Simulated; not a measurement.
# Simulated STM of Pb(110)-(2x1)-N added row, part 2 of 3

What would an STM show on Pb(110)-(2x1)-N added row at several biases?

Plane-wave DFT, PBE, built-in PAW (the session's first sound run).

So far, work function, upper face (eV): step 2 (relaxing the slab) 3.49.

## Step 3: Band densities for the images

This step: plane-wave DFT, PBE, built-in PAW; Tersoff-Hamann images.

In the Tersoff-Hamann model the current follows the density of the states between the Fermi level and the bias, at the tip's place. That density is a faint tail, so the mesh is dense, empty bands are added and converged tightly, and narrow windows give the spectrum.

input.yaml

```yaml
crystal:
  lattice:
    - [4.95, 0.0, 0.0]
    - [0.0, 7.0003571337, 0.0]
    - [0.0, 0.0, 24.1003571337]
  atoms:
    - { symbol: Pb, position: [0.0, 0.0, 0.352691869] }
    - { symbol: Pb, position: [0.0, 0.5, 0.352691869] }
    - { symbol: Pb, position: [0.5, 0.25, 0.4253086055] }
    - { symbol: Pb, position: [0.5, 0.75, 0.4253086055] }
    - { symbol: Pb, position: [0.0, 0.0, 0.4968125677] }
    - { symbol: Pb, position: [0.0, 0.5, 0.4922894937] }
    - { symbol: Pb, position: [0.5, 0.2560084471, 0.5727989719] }
    - { symbol: Pb, position: [0.5, 0.7439915529, 0.5727989719] }
    - { symbol: Pb, position: [0.0, 0.0, 0.6467491813] }
    - { symbol: "N", position: [0.5, 0.0, 0.6308470188] }
kpoints:
  mp_grid: { grid: [12, 10, 1] }
hamiltonian:
  xc: pbe
scf:
  occupations: { method: fermi_dirac, width: 0.05 }
  convergence: { dr2_threshold: 1.0e-09 }
  n_extra_bands: 22
efield:
  axis: 3
  dipole_correction: true
  ramp_position: 0.97
  ramp_width: 0.06
output:
  band_densities:
    - { e_range: [-0.05, 0] }
    - { e_range: [-0.4, 0] }
    - { e_range: [-1.2, 0] }
    - { e_range: [0, 0.05] }
    - { e_range: [0, 0.4] }
    - { e_range: [0, 1.2] }
    - { e_range: [-2.0, -1.8] }
    - { e_range: [-1.8, -1.6] }
    - { e_range: [-1.6, -1.4] }
    - { e_range: [-1.4, -1.2] }
    - { e_range: [-1.2, -1.0] }
    - { e_range: [-1.0, -0.8] }
    - { e_range: [-0.8, -0.6] }
    - { e_range: [-0.6, -0.4] }
    - { e_range: [-0.4, -0.2] }
    - { e_range: [-0.2, 0.0] }
    - { e_range: [0.0, 0.2] }
    - { e_range: [0.2, 0.4] }
    - { e_range: [0.4, 0.6] }
    - { e_range: [0.6, 0.8] }
    - { e_range: [0.8, 1.0] }
    - { e_range: [1.0, 1.2] }
    - { e_range: [1.2, 1.4] }
    - { e_range: [1.4, 1.6] }
    - { e_range: [1.6, 1.8] }
    - { e_range: [1.8, 2.0] }
  band_residual_tolerance: 0.0001
  dos: { projected: true, e_range: [-5, 4] }
  write_potential: true
  write_density: true
  volumetric_format: npy
```

Run with:

```console
dft run input.yaml --threads 4 --pin off --max-ram 6144MiB --backend cpu --events-out ev --progress --plain --runs-dir out
```

Numbers of over 12 decimals in the logs are rounded to 6 here.

Log:

```text
[...]
Crystal: 10 atoms, lattice volume = 835.120 Å³
Basis set: ecut = 420 eV, 16327 PW (Γ)
Bands: 88, of which v1, the nominal top of the filled ones, is band 66 counted from 1 (65 counted from 0)
Symmetry: 4 space group operations
[...]
k-points: 42 of 120
[...]
SCF iter   1: F=—  HF=-107537.836786 eV  |F-HF|=—  |Δ(HF+E_count)|=         —  Δρ=3.60e-3  dr2=1.42e0  ethr=1.77e-3  p=0.043 e·Å  D=9.21e-3 V/Å  ΔV_dip=-0.22 eV  dr2_dipole=5.33e-1  V_vac-E_F(+/−)=3.40/3.62 eV  ⟨swp⟩=7.1  Hψ=16043  notcnv=0  defer=243
[...]
SCF iter  10: F=-107537.779208 eV  HF=-107537.779208 eV  |F-HF|=1.41e-9  |Δ(HF+E_count)|=   2.68e-9  Δρ=1.27e-7  dr2=2.25e-10  ethr=1.00e-12  p=0.020 e·Å  D=4.37e-3 V/Å  ΔV_dip=-0.11 eV  dr2_dipole=2.58e-11  V_vac-E_F(+/−)=3.45/3.56 eV  ⟨swp⟩=17.4  Hψ=21540  notcnv=0
SCF 1 converged in 10 iterations: F = -107537.779208 eV  dr2 = 2.25e-10
[...]
SCF converged after 10 iterations
Free energy (F): -107537.779208 eV
[...]
Internal energy: -107537.731429 eV  (E = F + TS)
E sigma→0 (E₀):  -107537.755318 eV
Entropy (-TS):   -0.047780 eV (-4.778 meV/atom)
Fermi energy:    1.332160 eV
Dipole field:    D = 0.004370 V/Å  (p = 0.020166 e·Å, saw-weighted, corrected)
Work function:   Φ+ = 3.4516 eV   Φ− = 3.5569 eV
[...]
--- Band table (eV; the first three rows and the last of 42) ---
  k-point 0: bands = [... 62 lower, 0.5482, 0.6885, 0.9718, 1.6988, 2.2044, 2.2317, 2.2388, 2.3244, ... 18 higher]
  k-point 1: bands = [... 62 lower, 0.6468, 0.7159, 0.9930, 1.6306, 1.7197, 2.1791, 2.3336, 2.4166, ... 18 higher]
  k-point 2: bands = [... 62 lower, 0.7134, 0.9910, 1.0035, 1.1290, 1.7844, 2.1475, 2.3427, 2.4530, ... 18 higher]
  k-point 41: bands = [... 62 lower, 0.2157, 0.5095, 0.8148, 1.0299, 1.3792, 1.8573, 2.0016, 2.3747, ... 18 higher]
--- Band densities, each state counted as filled ---
  window                                       electrons  max residual (eV)  cut levels
  e_range: [-0.05, 0]                           0.166667             4.6e-6           0
  e_range: [-0.4, 0]                            2.133333             4.6e-6           0
  e_range: [-1.2, 0]                            6.933333             4.6e-6           0
  e_range: [0, 0.05]                            0.383333             5.6e-6           0
  e_range: [0, 0.4]                             3.116667             2.8e-5           0
  e_range: [0, 1.2]                             8.083333             3.5e-5           0
  e_range: [-2, -1.8]                           1.450000             2.3e-6           0
  e_range: [-1.8, -1.6]                         1.150000             1.2e-6           0
  e_range: [-1.6, -1.4]                         0.833333             2.6e-6           0
  e_range: [-1.4, -1.2]                         1.100000             2.8e-6           0
  e_range: [-1.2, -1]                           1.550000             2.9e-6           0
  e_range: [-1, -0.8]                           1.116667             3.0e-6           0
  e_range: [-0.8, -0.6]                         1.266667             3.2e-6           0
  e_range: [-0.6, -0.4]                         0.866667             1.9e-6           0
  e_range: [-0.4, -0.2]                         1.150000             3.1e-6           0
  e_range: [-0.2, 0]                            0.983333             4.6e-6           0
  e_range: [0, 0.2]                             1.350000             2.5e-5           0
  e_range: [0.2, 0.4]                           1.766667             2.8e-5           0
  e_range: [0.4, 0.6]                           1.600000             3.5e-5           0
  e_range: [0.6, 0.8]                           1.183333             3.4e-5           0
  e_range: [0.8, 1]                             1.333333             3.3e-5           0
  e_range: [1, 1.2]                             0.850000             3.4e-5           0
  e_range: [1.2, 1.4]                           0.983333             3.4e-5           0
  e_range: [1.4, 1.6]                           1.566667             3.4e-5           0
  e_range: [1.6, 1.8]                           1.666667             3.4e-5           0
  e_range: [1.8, 2]                             1.200000             3.2e-5           0
```

Run time: 85 s. Hardware: 4 threads of Intel Xeon Platinum 8375C at 2.90GHz (Ice Lake), shared host; peak memory 3.8 GiB.

In the SCF lines HF is the Harris–Foulkes energy and dr2 the Hartree energy of the density residual, in eV; the loop may stop once dr2 is under the threshold and the program's other checks hold. Hψ counts applications of the Hamiltonian.

This step gave:

```
energy at zero smearing        : -107537.7553 eV
work function, upper face      : 3.452 eV
work function, lower face      : 3.557 eV
dipole along the normal        : 0.02017 e·Å
decay constant at -0.05 V      : 0.9985 Å⁻¹
decay constant at -0.4 V       : 1.118 Å⁻¹
decay constant at -1.2 V       : 1.173 Å⁻¹
decay constant at +0.05 V      : 1.131 Å⁻¹
decay constant at +0.4 V       : 0.9938 Å⁻¹
decay constant at +1.2 V       : 0.8834 Å⁻¹
step between the vacuum levels : -0.1053 eV
```

Tip height over the top atom over a1 and a2. Constant current at the density 5.830e-06 e/Å^3, sample bias +0.05 V.

Ten even steps from '0' (2.48 Å) to '9' (3.31 Å):
```
776655554445555667
887765544444556778
998876544444567889
999876543334567899
999876543334567899
999876532223567899
998775432123457789
887765321112356778
776654211011245667
655443210001234455
544432100000123444
444332100000123344
544432100000123444
655443210001234455
776654211011245667
887765321112356778
998775432123457789
999876532223567899
999876543334567899
999876543334567899
998876544444567889
887765544444556778
776655554445555667
666655555555555666
```
Columns: a1 from 0 to 0.944; rows upwards: a2 from 0 to 0.958.

Tip height over the top atom over a1 and a2. Constant current at the density 6.329e-08 e/Å^3, sample bias +0.05 V.

Ten even steps from '0' (4.83 Å) to '9' (5.15 Å):
```
544433221112233444
665543322122334556
777654322222345677
888765432223456788
998865432223456889
999875432123457899
999875421112457899
998765321112356789
888764321012346788
887654210001245678
776653210001235667
776543210001234567
776653210001235667
887654210001245678
888764321012346788
998765321112356789
999875421112457899
999875432123457899
998865432223456889
888765432223456788
777654322222345677
665543322122334556
544433221112233444
444332221112223344
```
Columns: a1 from 0 to 0.944; rows upwards: a2 from 0 to 0.958.

Tip height over the top atom over a1 and a2. Constant current at the density 3.166e-07 e/Å^3, sample bias -0.4 V.

Values in Å, 12 rows by 16 columns, each cell a mean:
```
5.27 5.25 5.21 5.15 5.06 4.95 4.84 4.74 4.70 4.75 4.85 4.96 5.07 5.15 5.22 5.25
5.25 5.23 5.19 5.13 5.05 4.94 4.83 4.73 4.69 4.74 4.84 4.95 5.06 5.14 5.20 5.24
5.21 5.19 5.16 5.10 5.01 4.91 4.81 4.71 4.68 4.72 4.82 4.92 5.02 5.10 5.16 5.20
5.14 5.13 5.09 5.03 4.95 4.86 4.76 4.68 4.64 4.69 4.77 4.87 4.96 5.04 5.10 5.13
5.06 5.05 5.01 4.96 4.89 4.80 4.71 4.64 4.61 4.64 4.72 4.81 4.90 4.97 5.02 5.05
5.01 5.00 4.97 4.91 4.85 4.76 4.68 4.61 4.59 4.62 4.69 4.77 4.85 4.92 4.97 5.00
5.03 5.02 4.98 4.93 4.86 4.78 4.69 4.62 4.60 4.63 4.70 4.79 4.87 4.94 4.99 5.02
5.10 5.09 5.05 5.00 4.92 4.83 4.74 4.66 4.63 4.66 4.75 4.84 4.93 5.00 5.06 5.09
5.18 5.16 5.13 5.07 4.99 4.89 4.79 4.70 4.66 4.71 4.80 4.90 5.00 5.07 5.13 5.17
5.23 5.22 5.18 5.12 5.03 4.93 4.82 4.72 4.69 4.73 4.83 4.94 5.04 5.12 5.18 5.22
5.26 5.24 5.21 5.14 5.06 4.95 4.83 4.74 4.70 4.74 4.85 4.96 5.06 5.15 5.21 5.25
5.27 5.25 5.21 5.15 5.06 4.95 4.84 4.74 4.70 4.75 4.85 4.96 5.07 5.16 5.22 5.26
```
Columns: a1 from 0 to 0.944; rows upwards: a2 from 0 to 0.958.

Tip height over the top atom over a1 and a2. Constant current at the density 9.882e-07 e/Å^3, sample bias -1.2 V.

Values in Å, 12 rows by 16 columns, each cell a mean:
```
5.38 5.37 5.33 5.26 5.17 5.06 4.93 4.80 4.75 4.82 4.94 5.07 5.18 5.27 5.33 5.37
5.32 5.31 5.27 5.20 5.11 4.99 4.86 4.74 4.69 4.75 4.88 5.01 5.12 5.21 5.27 5.31
5.21 5.19 5.15 5.09 5.00 4.88 4.75 4.64 4.59 4.65 4.77 4.90 5.01 5.10 5.16 5.20
5.06 5.04 5.00 4.94 4.85 4.74 4.62 4.51 4.46 4.52 4.63 4.75 4.86 4.95 5.01 5.05
4.90 4.88 4.84 4.78 4.69 4.59 4.48 4.38 4.35 4.39 4.49 4.60 4.70 4.79 4.85 4.88
4.79 4.78 4.74 4.68 4.60 4.50 4.40 4.32 4.28 4.32 4.41 4.51 4.61 4.69 4.75 4.78
4.83 4.82 4.78 4.72 4.63 4.53 4.43 4.34 4.31 4.35 4.44 4.54 4.64 4.72 4.78 4.82
4.98 4.96 4.92 4.86 4.77 4.66 4.54 4.44 4.40 4.45 4.56 4.67 4.78 4.86 4.93 4.96
5.14 5.12 5.08 5.02 4.93 4.81 4.69 4.57 4.53 4.59 4.70 4.83 4.94 5.03 5.09 5.13
5.27 5.26 5.22 5.15 5.06 4.94 4.81 4.69 4.64 4.71 4.83 4.96 5.07 5.16 5.22 5.26
5.36 5.34 5.30 5.24 5.15 5.03 4.90 4.78 4.73 4.79 4.91 5.04 5.16 5.25 5.31 5.35
5.40 5.38 5.34 5.28 5.18 5.07 4.94 4.82 4.76 4.83 4.95 5.08 5.20 5.28 5.35 5.38
```
Columns: a1 from 0 to 0.944; rows upwards: a2 from 0 to 0.958.

Density over a1 and a2. Constant height 5 Å over the top atom, sample bias -0.4 V.

Ten even steps from '_' (1.46 × 1e-7 e/Å³) to '@' (6.07 × 1e-7 e/Å³):
```
@@@@%%##++==::..______..::==++##%%@@
@@@@%%##++==::..______..::==++##%%@@
@@@@%%##++--::..______..::--++##%%@@
@@%%##**++--::..______..::--++**##%%
%%%%##**==--::..______..::--==**##%%
####**++==--::..______..::--==++**##
****++++--::....______....::--++++**
++++++==--::..__________..::--==++++
++====--::::..__________..::::--====
====----::....__________....::----==
------::::..______________..::::----
------::::..______________..::::----
------::::..______________..::::----
====----::....__________....::----==
++====--::::..__________..::::--====
++++++==--::..__________..::--==++++
****++++--::....______....::--++++**
####**++==--::..______..::--==++**##
%%%%##**==--::..______..::--==**##%%
@@%%##**++--::..______..::--++**##%%
@@@@%%##++--::..______..::--++##%%@@
@@@@%%##++==::..______..::==++##%%@@
@@@@%%##++==::..______..::==++##%%@@
@@@@%%##++==::..______..::==++##%%@@
```
Columns: a1 from 0 to 0.944; rows upwards: a2 from 0 to 0.958.

Local density of states 4 A over the top atom against energy, zero at the Fermi level; values in e/(Å³ eV):

```tsv
energy (eV)	mean over the cell	over N (atom 10)	over Pb (atom 9)
-1.90	2.7e-6	4.2e-6	7.5e-6
-1.70	2.7e-6	3.2e-6	8.2e-6
-1.50	3.2e-6	2.1e-6	1.2e-5
-1.30	5.6e-6	4.6e-6	2.0e-5
-1.10	1.3e-5	7.7e-6	5.4e-5
-0.90	1.1e-5	2.1e-6	4.7e-5
-0.70	8.8e-6	6.9e-6	3.2e-5
-0.50	4.5e-6	2.1e-6	1.2e-5
-0.30	8.0e-6	3.2e-6	2.0e-5
-0.10	6.8e-6	3.4e-6	1.6e-5
-0.03	6.7e-6	3.8e-6	1.6e-5
0.03	1.2e-5	9.4e-6	1.3e-5
0.10	1.1e-5	7.9e-6	1.2e-5
0.30	7.8e-5	6.8e-5	2.2e-4
0.50	1.2e-4	1.0e-4	3.2e-4
0.70	8.8e-5	9.9e-5	2.6e-4
0.90	1.7e-4	2.2e-4	4.6e-4
1.10	1.3e-4	1.5e-4	3.1e-4
1.30	1.2e-4	1.1e-4	3.4e-4
1.50	2.5e-4	1.7e-4	7.7e-4
1.70	4.2e-4	3.7e-4	9.0e-4
1.90	2.2e-4	2.7e-4	4.6e-4
```

States from 0 to 0.4 eV. The planar mean of the window's density by height over the top atom:

```tsv
height over the top atom (Å)	planar mean of the window's density (e/Å³)
1.50	0.00208
1.75	0.00136
2.00	8.7e-4
2.25	5.4e-4
2.50	3.4e-4
2.75	2.1e-4
3.00	1.3e-4
3.25	7.9e-5
3.50	4.8e-5
3.75	2.9e-5
4.00	1.8e-5
4.25	1.1e-5
4.50	6.6e-6
4.75	4.0e-6
5.00	2.4e-6
5.25	1.5e-6
5.50	9.0e-7
5.75	5.5e-7
6.00	3.4e-7
6.25	2.1e-7
6.50	1.3e-7
6.75	8.0e-8
7.00	5.0e-8
```

Projected DOS per atom over height of the atomic layer and energy from the Fermi level. Layers: Pb2 Pb2 Pb2 Pb2 PbN from below.

Values in states/eV, 22 rows by 5 columns, each cell a mean:
```
0.52 0.76 0.73 0.68 0.40
0.57 0.78 0.69 0.63 0.28
0.63 0.72 0.71 0.57 0.29
0.92 0.72 0.61 0.75 0.42
1.13 0.98 0.75 1.13 0.64
0.90 0.69 0.59 0.66 0.60
0.66 0.53 0.41 0.57 0.57
0.60 0.54 0.46 0.52 0.67
1.21 0.36 0.60 0.68 0.96
0.91 0.40 0.69 0.55 0.71
0.70 0.37 0.57 0.40 0.78
0.67 0.57 0.55 0.38 0.47
0.75 0.62 0.61 0.54 0.67
0.53 0.52 0.43 0.35 0.53
0.73 0.82 0.64 0.51 0.69
0.63 0.86 0.68 0.59 0.61
0.38 0.58 0.62 0.60 0.72
0.17 0.30 0.47 0.70 1.09
0.04 0.12 0.15 0.16 0.56
0.00 0.00 0.00 0.02 0.14
0.00 0.00 0.00 0.00 0.00
0.00 0.00 0.00 0.00 0.00
```
Columns: height of the atomic layer (Å) from 8.5 to 15.4 (not evenly spaced); rows upwards: energy from the Fermi level (eV) from -4.97 to 3.92.

Band density in the cb plane at fractional x = 0.500, with atoms of Pb and N within 0.2 Å of it.

Values in units of 1e-2 Å⁻³, 10 rows by 16 columns, each cell a mean:
```
0.0 0.0 0.1 0.1 0.1 0.0 0.0 0.0 0.7 0.6 0.0 0.0 0.0 0.0 0.0 0.0
0.0 0.0 0.1 0.1 0.1 0.0 0.1 0.0 0.0 0.0 0.0 0.0 0.0 0.0 0.0 0.0
0.0 0.0 0.0 0.0 0.0 0.0 0.0 0.1 0.0 0.0 0.0 0.0 0.0 0.0 0.0 0.0
0.0 0.0 0.0 0.0 0.1 0.0 0.0 0.1 0.1 0.0 0.0 0.0 0.0 0.0 0.0 0.0
0.0 0.0 0.0 0.0 0.0 0.0 0.0 0.0 0.1 0.0 0.0 0.0 0.0 0.0 0.0 0.0
0.0 0.0 0.0 0.0 0.0 0.0 0.0 0.0 0.1 0.0 0.0 0.0 0.0 0.0 0.0 0.0
0.0 0.0 0.0 0.0 0.1 0.0 0.0 0.1 0.1 0.0 0.0 0.0 0.0 0.0 0.0 0.0
0.0 0.0 0.0 0.0 0.0 0.0 0.0 0.1 0.0 0.0 0.0 0.0 0.0 0.0 0.0 0.0
0.0 0.0 0.1 0.1 0.1 0.0 0.1 0.0 0.1 0.1 0.0 0.0 0.0 0.0 0.0 0.0
0.0 0.0 0.1 0.1 0.0 0.0 0.0 0.1 1.1 1.0 0.1 0.0 0.0 0.0 0.0 0.0
```
Columns run along c (16.0 Å, from fractional 0.27 to 0.93 of the cell), rows up along b (7.0 Å). Atoms in or near the plane, at fractional coordinates: Pb at (0.43, 0.25), Pb at (0.43, 0.75), Pb at (0.57, 0.26), Pb at (0.57, 0.74), N at (0.63, 0.00).

Band density in the cb plane at fractional x = 0.500, with atoms of Pb and N within 0.2 Å of it.

Ten steps, logarithmic in the rise over the least value, from '0' (0.00 Å⁻³) to '9' (0.21 Å⁻³), each cell a mean:
```
00011122222211122222126899742100000000000000
00011122223222122322114676531000000000000000
00011122332332212222112343210000000000000000
00001122323233211222331111100000000000000000
00001122232223211113432210000000000000000000
00001112223333211123332221000000000000000000
00011112222233211123222221000000000000000000
00011122222232211011222211000000000000000000
00011222222222221000112110000000000000000000
00011222222222221000111110000000000000000000
00011122222222211001122210000000000000000000
00011112222233211112222211000000000000000000
00001112222233211123322221000000000000000000
00001112233333211123432210000000000000000000
00001122223223211212332111000000000000000000
00001122322232212221111222210000000000000000
00011122233322122232113555421000000000000000
00011122222221122222125788632000000000000000
00011122221111122221136999742100000000000000
```
Columns run along c (16.0 Å, from fractional 0.27 to 0.93 of the cell), rows up along b (7.0 Å). Atoms in or near the plane, at fractional coordinates: Pb at (0.43, 0.25), Pb at (0.43, 0.75), Pb at (0.57, 0.26), Pb at (0.57, 0.74), N at (0.63, 0.00).

Band density in the cb plane at fractional x = 0.500, with atoms of Pb and N within 0.2 Å of it.

Ten steps, logarithmic in the rise over the least value, from '0' (0.00 Å⁻³) to '9' (0.54 Å⁻³), each cell a mean:
```
00011222222222222222136899742100000000000000
00011223333333222332224676531000000000000000
00011223333334333332212344321000000000000000
00011233333334433322332222110000000000000000
00011233334434433323433321000000000000000000
00011233333334432233333321000000000000000000
00011223333334322234334321000000000000000000
00111223333333321123334321000000000000000000
00111222222222221112233221000000000000000000
00112222222222211011233221000000000000000000
00111222223333221112333321000000000000000000
00111223333333321123334321000000000000000000
00011223333334432233333331000000000000000000
00011233334434432233333321000000000000000000
00011233334334433323332221100000000000000000
00011223333334433332222233210000000000000000
00011223333333333332223555421000000000000000
00011222333322222222235788642000000000000000
00011122222222222221136999742100000000000000
```
Columns run along c (16.0 Å, from fractional 0.27 to 0.93 of the cell), rows up along b (7.0 Å). Atoms in or near the plane, at fractional coordinates: Pb at (0.43, 0.25), Pb at (0.43, 0.75), Pb at (0.57, 0.26), Pb at (0.57, 0.74), N at (0.63, 0.00).

By hand: a state at energy E under a flat barrier decays with κ = 0.512 √(barrier in eV) Å⁻¹. For the window at +0.05 V the mean barrier is 3.45 − (+0.03) = 3.43 eV, so κ = 0.95 Å⁻¹ for states at the zone centre; the fit gives 1.13 Å⁻¹. It is larger, as for states with momentum along the surface, which decay faster.

Over the biases and setpoints the corrugation runs from 0.33 to 1.9 Å.

[end of part 2 of 3]

[Logs are printed without paths, hosts, clocks, repeated set-up lines and the standing remarks that a program may print on its own settings, such as how far it seeks lower states.]

[Hosts, paths, dates, database ids (printed as entryN), source tags and the programs' standing remarks are cut or masked in the printed files.]
